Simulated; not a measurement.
# Simulated STM of Ag(100)-(3x1)-P, top site

Aim: Tersoff-Hamann images and vacuum spectra of Ag(100)-(3x1)-P, top site.

Calculated with an electronic-structure code; plane-wave DFT, PBEsol, built-in PAW, in the first sound run; inputs show where later runs differ.

This is a report of a sequence of runs, with most program output left out.

## (1) The starting structure

The cell holds 13 atoms: 12 Ag and 1 P. Cell: a = 8.676 Å, b = 2.892 Å, c = 25.705 Å, α = 90.0°, β = 90.0°, γ = 90.0°. Vacuum lies along c.

Structure file:

```cif
data_structure
_symmetry_space_group_name_H-M 'P 1'
_symmetry_Int_Tables_number 1
_cell_length_a 8.6762
_cell_length_b 2.8921
_cell_length_c 25.7049
_cell_angle_alpha 90.000
_cell_angle_beta 90.000
_cell_angle_gamma 90.000
_cell_volume 644.99
loop_
_atom_site_label
_atom_site_type_symbol
_atom_site_fract_x
_atom_site_fract_y
_atom_site_fract_z
_atom_site_occupancy
Ag1 Ag 0.16667 0.50000 0.33068 1
Ag2 Ag 0.50000 0.50000 0.33068 1
Ag3 Ag 0.83333 0.50000 0.33068 1
Ag4 Ag 0.00000 0.00000 0.41023 1
Ag5 Ag 0.33333 0.00000 0.41023 1
Ag6 Ag 0.66667 0.00000 0.41023 1
Ag7 Ag 0.16667 0.50000 0.48979 1
Ag8 Ag 0.50000 0.50000 0.48979 1
Ag9 Ag 0.83333 0.50000 0.48979 1
Ag10 Ag 0.00000 0.00000 0.56935 1
Ag11 Ag 0.33333 0.00000 0.56935 1
Ag12 Ag 0.66667 0.00000 0.56935 1
P13 P 0.00000 0.00000 0.66932 1
```

## (2) Relaxing the slab

The structure is relaxed first, because levels and dipoles at a surface follow the positions of the outer atoms.

File input.yaml:

```yaml
crystal:
  lattice:
    - [8.6762002052, 0.0, 0.0]
    - [0.0, 2.8920667351, 0.0]
    - [0.0, 0.0, 25.7049058349]
  atoms:
    - { symbol: Ag, position: [0.16666667, 0.5, 0.3306761773] }
    - { symbol: Ag, position: [0.5, 0.5, 0.3306761773] }
    - { symbol: Ag, position: [0.83333333, 0.5, 0.3306761773] }
    - { symbol: Ag, position: [0.0, 0.0, 0.4102329753] }
    - { symbol: Ag, position: [0.33333333, 0.0, 0.4102329753] }
    - { symbol: Ag, position: [0.66666667, 0.0, 0.4102329753] }
    - { symbol: Ag, position: [0.16666667, 0.5, 0.4897897732] }
    - { symbol: Ag, position: [0.5, 0.5, 0.4897897732] }
    - { symbol: Ag, position: [0.83333333, 0.5, 0.4897897732] }
    - { symbol: Ag, position: [0.0, 0.0, 0.5693465712] }
    - { symbol: Ag, position: [0.33333333, 0.0, 0.5693465712] }
    - { symbol: Ag, position: [0.66666667, 0.0, 0.5693465712] }
    - { symbol: P, position: [0.0, 0.0, 0.6693238227] }
kpoints:
  mp_grid: { grid: [4, 10, 1] }
hamiltonian:
  xc: pbesol
scf:
  occupations: { method: fermi_dirac, width: 0.1 }
  convergence: { dr2_threshold: 1.0e-08 }
efield:
  axis: 3
  dipole_correction: true
  ramp_position: 0.97
  ramp_width: 0.06
relax:
  f_tol: 0.015
  max_steps: 90
  constraints: [{ sites: [0, 1, 2, 3, 4, 5] }]
output:
  write_potential: true
  write_density: true
  volumetric_format: npy
```

Started as:

```sh
$ dft run input.yaml --threads 4 --pin off --max-ram 12288MiB --backend cpu --events-out ev --progress --plain --runs-dir out
```

It took 4.6 min on 4 threads of Arm Neoverse V1, shared host; peak memory 2.4 GiB; 18 min of CPU time.

The steps of the relaxation:

```tsv
step	energy less that of the first step (eV)	largest force component (eV/Å)
1	0.0000	1.1784
2	-0.1783	0.5097
3	-0.2171	0.2342
4	-0.2216	0.0196
5	-0.2221	0.0167
6	-0.2222	0.0008
```

Forces are held to the 4 operations that the run works with; a distortion that breaks them can't arise in this run.

The atoms that moved most (Å):

```tsv
atom	dx	dy	dz	length
P13	0.000	0.000	-0.427	0.427
Ag10	0.000	0.000	-0.173	0.173
Ag9	-0.015	0.000	-0.074	0.076
Ag7	0.015	0.000	-0.074	0.076
Ag11	-0.029	0.000	-0.055	0.063
Ag12	0.029	0.000	-0.055	0.063
Ag8	0.000	0.000	0.025	0.025
```

This step gave:

```
energy at zero smearing        : -91002.0795 eV
work function, upper face      : 5.196 eV
work function, lower face      : 4.391 eV
dipole along the normal        : -0.1116 e·Å
step between the vacuum levels : 0.8048 eV
```

The relaxation took 6 steps and lowered the energy by 0.22 eV; the largest force on the free atoms ends at 7.9e-4 eV/Å.

The work function of the upper face is 5.20 eV.

## (3) Band densities for the images

This step: plane-wave DFT, PBEsol, built-in PAW; Tersoff-Hamann images.

In the Tersoff-Hamann model the current follows the density of the states between the Fermi level and the bias, at the tip's place. That density is a faint tail, so the mesh is dense, empty bands are added and converged tightly, and narrow windows give the spectrum.

File input.yaml:

```yaml
crystal:
  lattice:
    - [8.6762002052, 0.0, 0.0]
    - [0.0, 2.8920667351, 0.0]
    - [0.0, 0.0, 25.7049058349]
  atoms:
    - { symbol: Ag, position: [0.16666667, 0.5, 0.3306761773] }
    - { symbol: Ag, position: [0.5, 0.5, 0.3306761773] }
    - { symbol: Ag, position: [0.83333333, 0.5, 0.3306761773] }
    - { symbol: Ag, position: [0.0, 0.0, 0.4102329753] }
    - { symbol: Ag, position: [0.33333333, 0.0, 0.4102329753] }
    - { symbol: Ag, position: [0.66666667, 0.0, 0.4102329753] }
    - { symbol: Ag, position: [0.168408363, 0.5, 0.4869063635] }
    - { symbol: Ag, position: [0.5, 0.5, 0.490775719] }
    - { symbol: Ag, position: [0.831591637, 0.5, 0.4869063635] }
    - { symbol: Ag, position: [0.0, 0.0, 0.562605337] }
    - { symbol: Ag, position: [0.3299428732, 0.0, 0.5671932266] }
    - { symbol: Ag, position: [0.6700571268, 0.0, 0.5671932266] }
    - { symbol: P, position: [0.0, 0.0, 0.6527061364] }
kpoints:
  mp_grid: { grid: [8, 20, 1] }
hamiltonian:
  xc: pbesol
scf:
  occupations: { method: fermi_dirac, width: 0.05 }
  convergence: { dr2_threshold: 1.0e-09 }
  n_extra_bands: 26
efield:
  axis: 3
  dipole_correction: true
  ramp_position: 0.97
  ramp_width: 0.06
output:
  band_densities:
    - { e_range: [-0.2, 0] }
    - { e_range: [-0.7, 0] }
    - { e_range: [-1.5, 0] }
    - { e_range: [0, 0.2] }
    - { e_range: [0, 0.7] }
    - { e_range: [0, 1.5] }
    - { e_range: [-2.0, -1.8] }
    - { e_range: [-1.8, -1.6] }
    - { e_range: [-1.6, -1.4] }
    - { e_range: [-1.4, -1.2] }
    - { e_range: [-1.2, -1.0] }
    - { e_range: [-1.0, -0.8] }
    - { e_range: [-0.8, -0.6] }
    - { e_range: [-0.6, -0.4] }
    - { e_range: [-0.4, -0.2] }
    - { e_range: [0.2, 0.4] }
    - { e_range: [0.4, 0.6] }
    - { e_range: [0.6, 0.8] }
    - { e_range: [0.8, 1.0] }
    - { e_range: [1.0, 1.2] }
    - { e_range: [1.2, 1.4] }
    - { e_range: [1.4, 1.6] }
    - { e_range: [1.6, 1.8] }
    - { e_range: [1.8, 2.0] }
  band_residual_tolerance: 0.0001
  dos: { projected: true, e_range: [-5, 4] }
  write_potential: true
  write_density: true
  volumetric_format: npy
```

It took 4.5 min on 4 threads; peak memory 5.3 GiB.

Numbers from this step:

* energy at zero smearing: -91002.0773 eV
* work function, upper face: 5.195 eV
* work function, lower face: 4.411 eV
* dipole along the normal: -0.1088 e·Å
* decay constant at -0.2 V: 1.337 Å⁻¹
* decay constant at -0.7 V: 1.328 Å⁻¹
* decay constant at -1.5 V: 1.354 Å⁻¹
* decay constant at +0.2 V: 1.355 Å⁻¹
* decay constant at +0.7 V: 1.311 Å⁻¹
* decay constant at +1.5 V: 1.214 Å⁻¹
* step between the vacuum levels: 0.7843 eV

Tip height over the top atom over a1 and a2. Constant current at the density 2.549e-07 e/Å^3, sample bias +0.2 V.

Values in Å, 12 rows by 16 columns, each cell a mean:
```
4.89 4.85 4.74 4.57 4.32 3.98 3.55 3.14 3.04 3.31 3.76 4.15 4.44 4.66 4.80 4.87
4.87 4.83 4.72 4.55 4.30 3.96 3.53 3.13 3.03 3.30 3.74 4.13 4.43 4.64 4.78 4.86
4.85 4.81 4.70 4.53 4.28 3.93 3.50 3.11 3.01 3.27 3.71 4.10 4.40 4.61 4.76 4.83
4.82 4.77 4.67 4.49 4.24 3.90 3.47 3.08 2.99 3.24 3.68 4.07 4.37 4.58 4.72 4.80
4.79 4.75 4.64 4.47 4.22 3.87 3.44 3.06 2.97 3.22 3.65 4.05 4.34 4.56 4.70 4.78
4.78 4.73 4.63 4.45 4.20 3.86 3.43 3.05 2.96 3.20 3.64 4.03 4.33 4.54 4.68 4.76
4.79 4.74 4.63 4.46 4.21 3.87 3.44 3.06 2.97 3.21 3.64 4.04 4.34 4.55 4.69 4.77
4.81 4.76 4.65 4.48 4.23 3.89 3.46 3.07 2.98 3.23 3.67 4.06 4.36 4.57 4.71 4.79
4.84 4.79 4.68 4.51 4.26 3.92 3.49 3.10 3.00 3.26 3.70 4.09 4.39 4.60 4.74 4.82
4.87 4.82 4.72 4.54 4.29 3.95 3.52 3.12 3.02 3.29 3.73 4.12 4.42 4.63 4.77 4.85
4.89 4.84 4.73 4.56 4.31 3.97 3.54 3.14 3.03 3.31 3.75 4.14 4.44 4.65 4.79 4.87
4.90 4.85 4.74 4.57 4.32 3.98 3.55 3.15 3.04 3.32 3.76 4.15 4.45 4.66 4.80 4.88
```
Columns: a1 from 0 to 0.967; rows upwards: a2 from 0 to 0.95.

Tip height over the top atom over a1 and a2. Constant current at the density 4.351e-05 e/Å^3, sample bias +0.7 V.

Values in Å, 12 rows by 16 columns, each cell a mean:
```
3.45 3.40 3.28 3.07 2.77 2.38 2.01 1.83 1.81 1.89 2.17 2.57 2.92 3.18 3.34 3.43
3.42 3.37 3.25 3.04 2.74 2.35 1.99 1.83 1.80 1.88 2.14 2.54 2.89 3.15 3.31 3.40
3.37 3.32 3.20 2.99 2.69 2.31 1.97 1.81 1.79 1.86 2.11 2.49 2.85 3.10 3.26 3.35
3.29 3.25 3.13 2.92 2.62 2.24 1.93 1.80 1.78 1.84 2.06 2.42 2.77 3.03 3.19 3.28
3.23 3.18 3.06 2.86 2.56 2.19 1.90 1.79 1.77 1.82 2.02 2.37 2.71 2.97 3.13 3.21
3.19 3.14 3.03 2.83 2.53 2.17 1.89 1.78 1.77 1.82 1.99 2.34 2.68 2.93 3.09 3.17
3.21 3.16 3.04 2.84 2.54 2.18 1.89 1.79 1.77 1.82 2.00 2.35 2.70 2.95 3.11 3.19
3.27 3.22 3.10 2.90 2.60 2.22 1.92 1.80 1.78 1.83 2.04 2.40 2.75 3.00 3.17 3.25
3.34 3.29 3.17 2.96 2.66 2.28 1.95 1.81 1.79 1.85 2.08 2.46 2.81 3.07 3.23 3.32
3.40 3.35 3.23 3.03 2.73 2.34 1.98 1.82 1.80 1.87 2.13 2.52 2.88 3.13 3.30 3.38
3.44 3.39 3.27 3.06 2.76 2.37 2.01 1.83 1.80 1.89 2.16 2.56 2.91 3.17 3.33 3.42
3.46 3.41 3.28 3.08 2.78 2.39 2.02 1.84 1.81 1.90 2.18 2.58 2.93 3.19 3.35 3.44
```
Columns: a1 from 0 to 0.967; rows upwards: a2 from 0 to 0.95.

Tip height over the top atom over a1 and a2. Constant current at the density 2.321e-06 e/Å^3, sample bias +1.5 V.

Ten even steps from '_' (3.60 Å) to '@' (4.85 Å):
```
@@@@@@@@@@%%####**++==::..__________..::==++**####%%@@@@@@@@
@@@@@@@@@@%%####**++--::..__________..::--++**####%%@@@@@@@@
@@@@@@@@%%%%####**++--::..__________..::--++**####%%%%@@@@@@
@@@@@@@@%%%%##****==--::..__________..::--==****##%%%%@@@@@@
@@@@@@@@%%%%##**++==--::..__________..::--==++**##%%%%@@@@@@
@@@@@@@@%%%%##**++==--::..__________..::--==++**##%%%%@@@@@@
@@@@@@@@%%%%##**++==--::..__________..::--==++**##%%%%@@@@@@
@@@@@@%%%%%%##**++==--::..__________..::--==++**##%%%%%%@@@@
@@@@@@%%%%####**++==--::..__________..::--==++**####%%%%@@@@
@@@@@@%%%%####**++==--::..__________..::--==++**####%%%%@@@@
@@@@@@%%%%####**++==--::..__________..::--==++**####%%%%@@@@
@@@@@@%%%%%%##**++==--::..__________..::--==++**##%%%%%%@@@@
@@@@@@@@%%%%##**++==--::..__________..::--==++**##%%%%@@@@@@
@@@@@@@@%%%%##**++==--::..__________..::--==++**##%%%%@@@@@@
@@@@@@@@%%%%##**++==--::..__________..::--==++**##%%%%@@@@@@
@@@@@@@@%%%%##****==--::..__________..::--==****##%%%%@@@@@@
@@@@@@@@%%%%####**++--::..__________..::--++**####%%%%@@@@@@
@@@@@@@@@@%%####**++--::..__________..::--++**####%%@@@@@@@@
@@@@@@@@@@%%####**++==::..__________..::==++**####%%@@@@@@@@
@@@@@@@@@@%%####**++==::..__________..::==++**####%%@@@@@@@@
```
Columns: a1 from 0 to 0.967; rows upwards: a2 from 0 to 0.95.

Tip height over the top atom over a1 and a2. Constant current at the density 1.477e-06 e/Å^3, sample bias -1.5 V.

Ten even steps from '_' (3.16 Å) to '@' (4.84 Å):
```
@@@@@@@@@@%%%%##****++==::..______..::==++****##%%%%@@@@@@@@
@@@@@@@@@@%%%%##****++--::..______..::--++****##%%%%@@@@@@@@
@@@@@@@@@@%%%%##****++--::..______..::--++****##%%%%@@@@@@@@
@@@@@@@@@@%%%%##****++--::..______..::--++****##%%%%@@@@@@@@
@@@@@@@@@@%%%%##****++--::..______..::--++****##%%%%@@@@@@@@
@@@@@@@@@@%%%%##****++--::..______..::--++****##%%%%@@@@@@@@
@@@@@@@@@@%%%%##**++++--::..______..::--++++**##%%%%@@@@@@@@
@@@@@@@@@@%%%%##**++==--::..______..::--==++**##%%%%@@@@@@@@
@@@@@@@@@@%%%%##**++==--::..______..::--==++**##%%%%@@@@@@@@
@@@@@@@@@@%%%%##**++==--::..______..::--==++**##%%%%@@@@@@@@
@@@@@@@@@@%%%%##**++==--::..______..::--==++**##%%%%@@@@@@@@
@@@@@@@@@@%%%%##**++==--::..______..::--==++**##%%%%@@@@@@@@
@@@@@@@@@@%%%%##**++++--::..______..::--++++**##%%%%@@@@@@@@
@@@@@@@@@@%%%%##****++--::..______..::--++****##%%%%@@@@@@@@
@@@@@@@@@@%%%%##****++--::..______..::--++****##%%%%@@@@@@@@
@@@@@@@@@@%%%%##****++--::..______..::--++****##%%%%@@@@@@@@
@@@@@@@@@@%%%%##****++--::..______..::--++****##%%%%@@@@@@@@
@@@@@@@@@@%%%%##****++--::..______..::--++****##%%%%@@@@@@@@
@@@@@@@@@@%%%%##****++==::..______..::==++****##%%%%@@@@@@@@
@@@@@@@@@@%%%%##****++==::..______..::==++****##%%%%@@@@@@@@
```
Columns: a1 from 0 to 0.967; rows upwards: a2 from 0 to 0.95.

Density over a1 and a2. Constant height 4.5 Å over the top atom, sample bias +1.5 V.

Ten even steps from '0' (0.39 × 1e-6 e/Å³) to '9' (5.75 × 1e-6 e/Å³):
```
999875432110000000001123457899
999865432110000000001123456899
998765432110000000001123456789
998765432110000000001123456789
888765432110000000001123456788
887765432110000000001123456778
887654332110000000001123345678
777654322100000000000122345677
777654322100000000000122345677
777654322100000000000122345677
777654322100000000000122345677
777654322100000000000122345677
887654332110000000001123345678
887765432110000000001123456778
888765432110000000001123456788
998765432110000000001123456789
998765432110000000001123456789
999865432110000000001123456899
999875432110000000001123457899
999875432110000000001123457899
```
Columns: a1 from 0 to 0.967; rows upwards: a2 from 0 to 0.95.

Table of local density of states 4 A over the top atom by energy, zero at the Fermi level; values in e/(Å³ eV):

```tsv
energy (eV)	mean over the cell	over P (atom 13)
-1.90	1.6e-6	4.8e-6
-1.70	1.3e-6	3.7e-6
-1.50	2.7e-6	7.7e-6
-1.30	2.6e-6	6.8e-6
-1.10	3.3e-6	8.6e-6
-0.90	3.3e-6	8.7e-6
-0.70	2.4e-6	6.4e-6
-0.50	4.8e-6	1.3e-5
-0.30	7.2e-6	2.2e-5
-0.10	3.1e-6	8.6e-6
0.10	4.9e-6	1.7e-5
0.30	5.6e-6	1.7e-5
0.50	3.3e-6	7.5e-6
0.70	3.6e-6	9.9e-6
0.90	6.8e-6	1.9e-5
1.10	6.2e-6	1.6e-5
1.30	5.4e-6	1.4e-5
1.50	7.3e-6	1.8e-5
1.70	7.8e-6	1.7e-5
1.90	9.4e-6	2.1e-5
```

States from -1.5 to 0 eV. Table of planar mean of the window's density by height over the top atom:

```tsv
height over the top atom (Å)	planar mean of the window's density (e/Å³)
1.50	0.00468
1.75	0.00246
2.00	0.00127
2.25	6.5e-4
2.50	3.3e-4
2.75	1.7e-4
3.00	8.6e-5
3.25	4.4e-5
3.50	2.2e-5
3.75	1.1e-5
4.00	5.7e-6
4.25	2.9e-6
4.50	1.5e-6
4.75	7.5e-7
5.00	3.8e-7
5.25	2.0e-7
5.50	1.0e-7
5.75	5.2e-8
6.00	2.7e-8
6.25	1.4e-8
6.50	7.2e-9
6.75	3.8e-9
7.00	2.0e-9
```

Projected DOS per atom over height of the atomic layer and energy from the Fermi level. Layers: Ag3 Ag3 Ag3 Ag3 P from below.

Ten even steps from '0' (0.11 states/eV) to '9' (4.41 states/eV), each cell a mean:
```
00000
00000
00000
00000
00000
00000
00001
00001
00002
00003
00002
00002
00002
00001
00000
00001
44430
97770
95570
94480
76770
56660
```
Columns: height of the atomic layer (Å) from 8.5 to 16.8 (not evenly spaced); rows upwards: energy from the Fermi level (eV) from -4.97 to 3.92.

Band density in the ca plane at fractional y = 0.000, with atoms of Ag and P within 0.2 Å of it.

Values in units of 1e-2 Å⁻³, 12 rows by 16 columns, each cell a mean:
```
0.2 0.2 0.4 0.6 0.3 0.3 1.2 1.2 1.7 3.2 0.9 0.1 0.0 0.0 0.0 0.0
0.2 0.2 0.2 0.3 0.3 0.3 0.3 0.2 1.1 2.1 0.5 0.0 0.0 0.0 0.0 0.0
0.2 0.2 0.2 0.2 0.2 0.3 0.2 0.3 0.3 0.3 0.1 0.0 0.0 0.0 0.0 0.0
0.1 0.2 0.5 0.8 0.2 0.2 0.5 0.9 0.2 0.1 0.0 0.0 0.0 0.0 0.0 0.0
0.2 0.2 0.4 0.5 0.2 0.2 0.4 0.5 0.2 0.0 0.0 0.0 0.0 0.0 0.0 0.0
0.2 0.2 0.2 0.2 0.2 0.2 0.2 0.3 0.1 0.0 0.0 0.0 0.0 0.0 0.0 0.0
0.2 0.2 0.2 0.2 0.2 0.2 0.2 0.3 0.2 0.0 0.0 0.0 0.0 0.0 0.0 0.0
0.1 0.2 0.5 0.7 0.2 0.2 0.5 0.7 0.2 0.0 0.0 0.0 0.0 0.0 0.0 0.0
0.2 0.2 0.4 0.6 0.2 0.2 0.4 0.7 0.2 0.1 0.0 0.0 0.0 0.0 0.0 0.0
0.2 0.2 0.2 0.2 0.3 0.3 0.2 0.2 0.4 0.6 0.2 0.0 0.0 0.0 0.0 0.0
0.2 0.2 0.2 0.3 0.3 0.3 0.4 0.3 1.4 2.9 0.6 0.0 0.0 0.0 0.0 0.0
0.2 0.2 0.6 0.9 0.3 0.3 1.6 1.8 1.5 2.3 0.9 0.1 0.0 0.0 0.0 0.0
```
Columns run along c (16.0 Å, from fractional 0.30 to 0.92 of the cell), rows up along a (8.7 Å). Atoms in or near the plane, at fractional coordinates: Ag at (0.41, 0.00), Ag at (0.41, 0.33), Ag at (0.41, 0.67), Ag at (0.56, 0.00), Ag at (0.57, 0.33), Ag at (0.57, 0.67), P at (0.65, 0.00).

Band density in the ca plane at fractional y = 0.000, with atoms of Ag and P within 0.2 Å of it.

Values in units of 1e-2 Å⁻³, 12 rows by 16 columns, each cell a mean:
```
0.8 0.7 1.9 2.6 0.9 1.3 4.6 5.0 6.5 9.9 4.1 0.3 0.0 0.0 0.0 0.0
1.0 0.8 0.8 0.9 0.9 1.0 1.0 1.0 3.1 5.7 1.6 0.1 0.0 0.0 0.0 0.0
0.9 0.8 0.8 1.0 0.9 0.9 0.7 1.0 0.8 0.9 0.3 0.0 0.0 0.0 0.0 0.0
0.6 0.6 2.2 3.3 0.9 0.7 2.0 3.6 0.6 0.2 0.1 0.0 0.0 0.0 0.0 0.0
0.7 0.7 1.7 2.3 0.9 0.7 1.9 2.3 0.6 0.1 0.0 0.0 0.0 0.0 0.0 0.0
0.9 0.8 0.7 0.8 0.8 0.7 0.9 1.1 0.5 0.1 0.0 0.0 0.0 0.0 0.0 0.0
0.9 0.8 0.8 0.9 0.8 0.7 1.1 1.2 0.5 0.1 0.0 0.0 0.0 0.0 0.0 0.0
0.6 0.7 2.2 3.2 0.9 0.7 2.3 3.1 0.6 0.1 0.0 0.0 0.0 0.0 0.0 0.0
0.7 0.7 1.7 2.4 0.9 0.8 1.5 2.9 0.6 0.2 0.1 0.0 0.0 0.0 0.0 0.0
0.9 0.8 0.8 0.9 0.9 0.9 0.7 0.8 1.1 1.5 0.5 0.1 0.0 0.0 0.0 0.0
0.9 0.8 0.8 1.0 0.9 1.1 1.3 1.3 4.3 8.2 2.3 0.2 0.0 0.0 0.0 0.0
0.8 0.7 2.7 3.8 1.0 1.4 6.7 8.0 6.4 7.7 4.5 0.3 0.0 0.0 0.0 0.0
```
Columns run along c (16.0 Å, from fractional 0.30 to 0.92 of the cell), rows up along a (8.7 Å). Atoms in or near the plane, at fractional coordinates: Ag at (0.41, 0.00), Ag at (0.41, 0.33), Ag at (0.41, 0.67), Ag at (0.56, 0.00), Ag at (0.57, 0.33), Ag at (0.57, 0.67), P at (0.65, 0.00).

[end of part 1 of 2]

[Logs are printed without paths, hosts, clocks, repeated set-up lines and the standing remarks that a program may print on its own settings, such as how far it seeks lower states.]

[Hosts, paths, dates, database ids (printed as entryN), source tags and the programs' standing remarks are cut or masked in the printed files.]
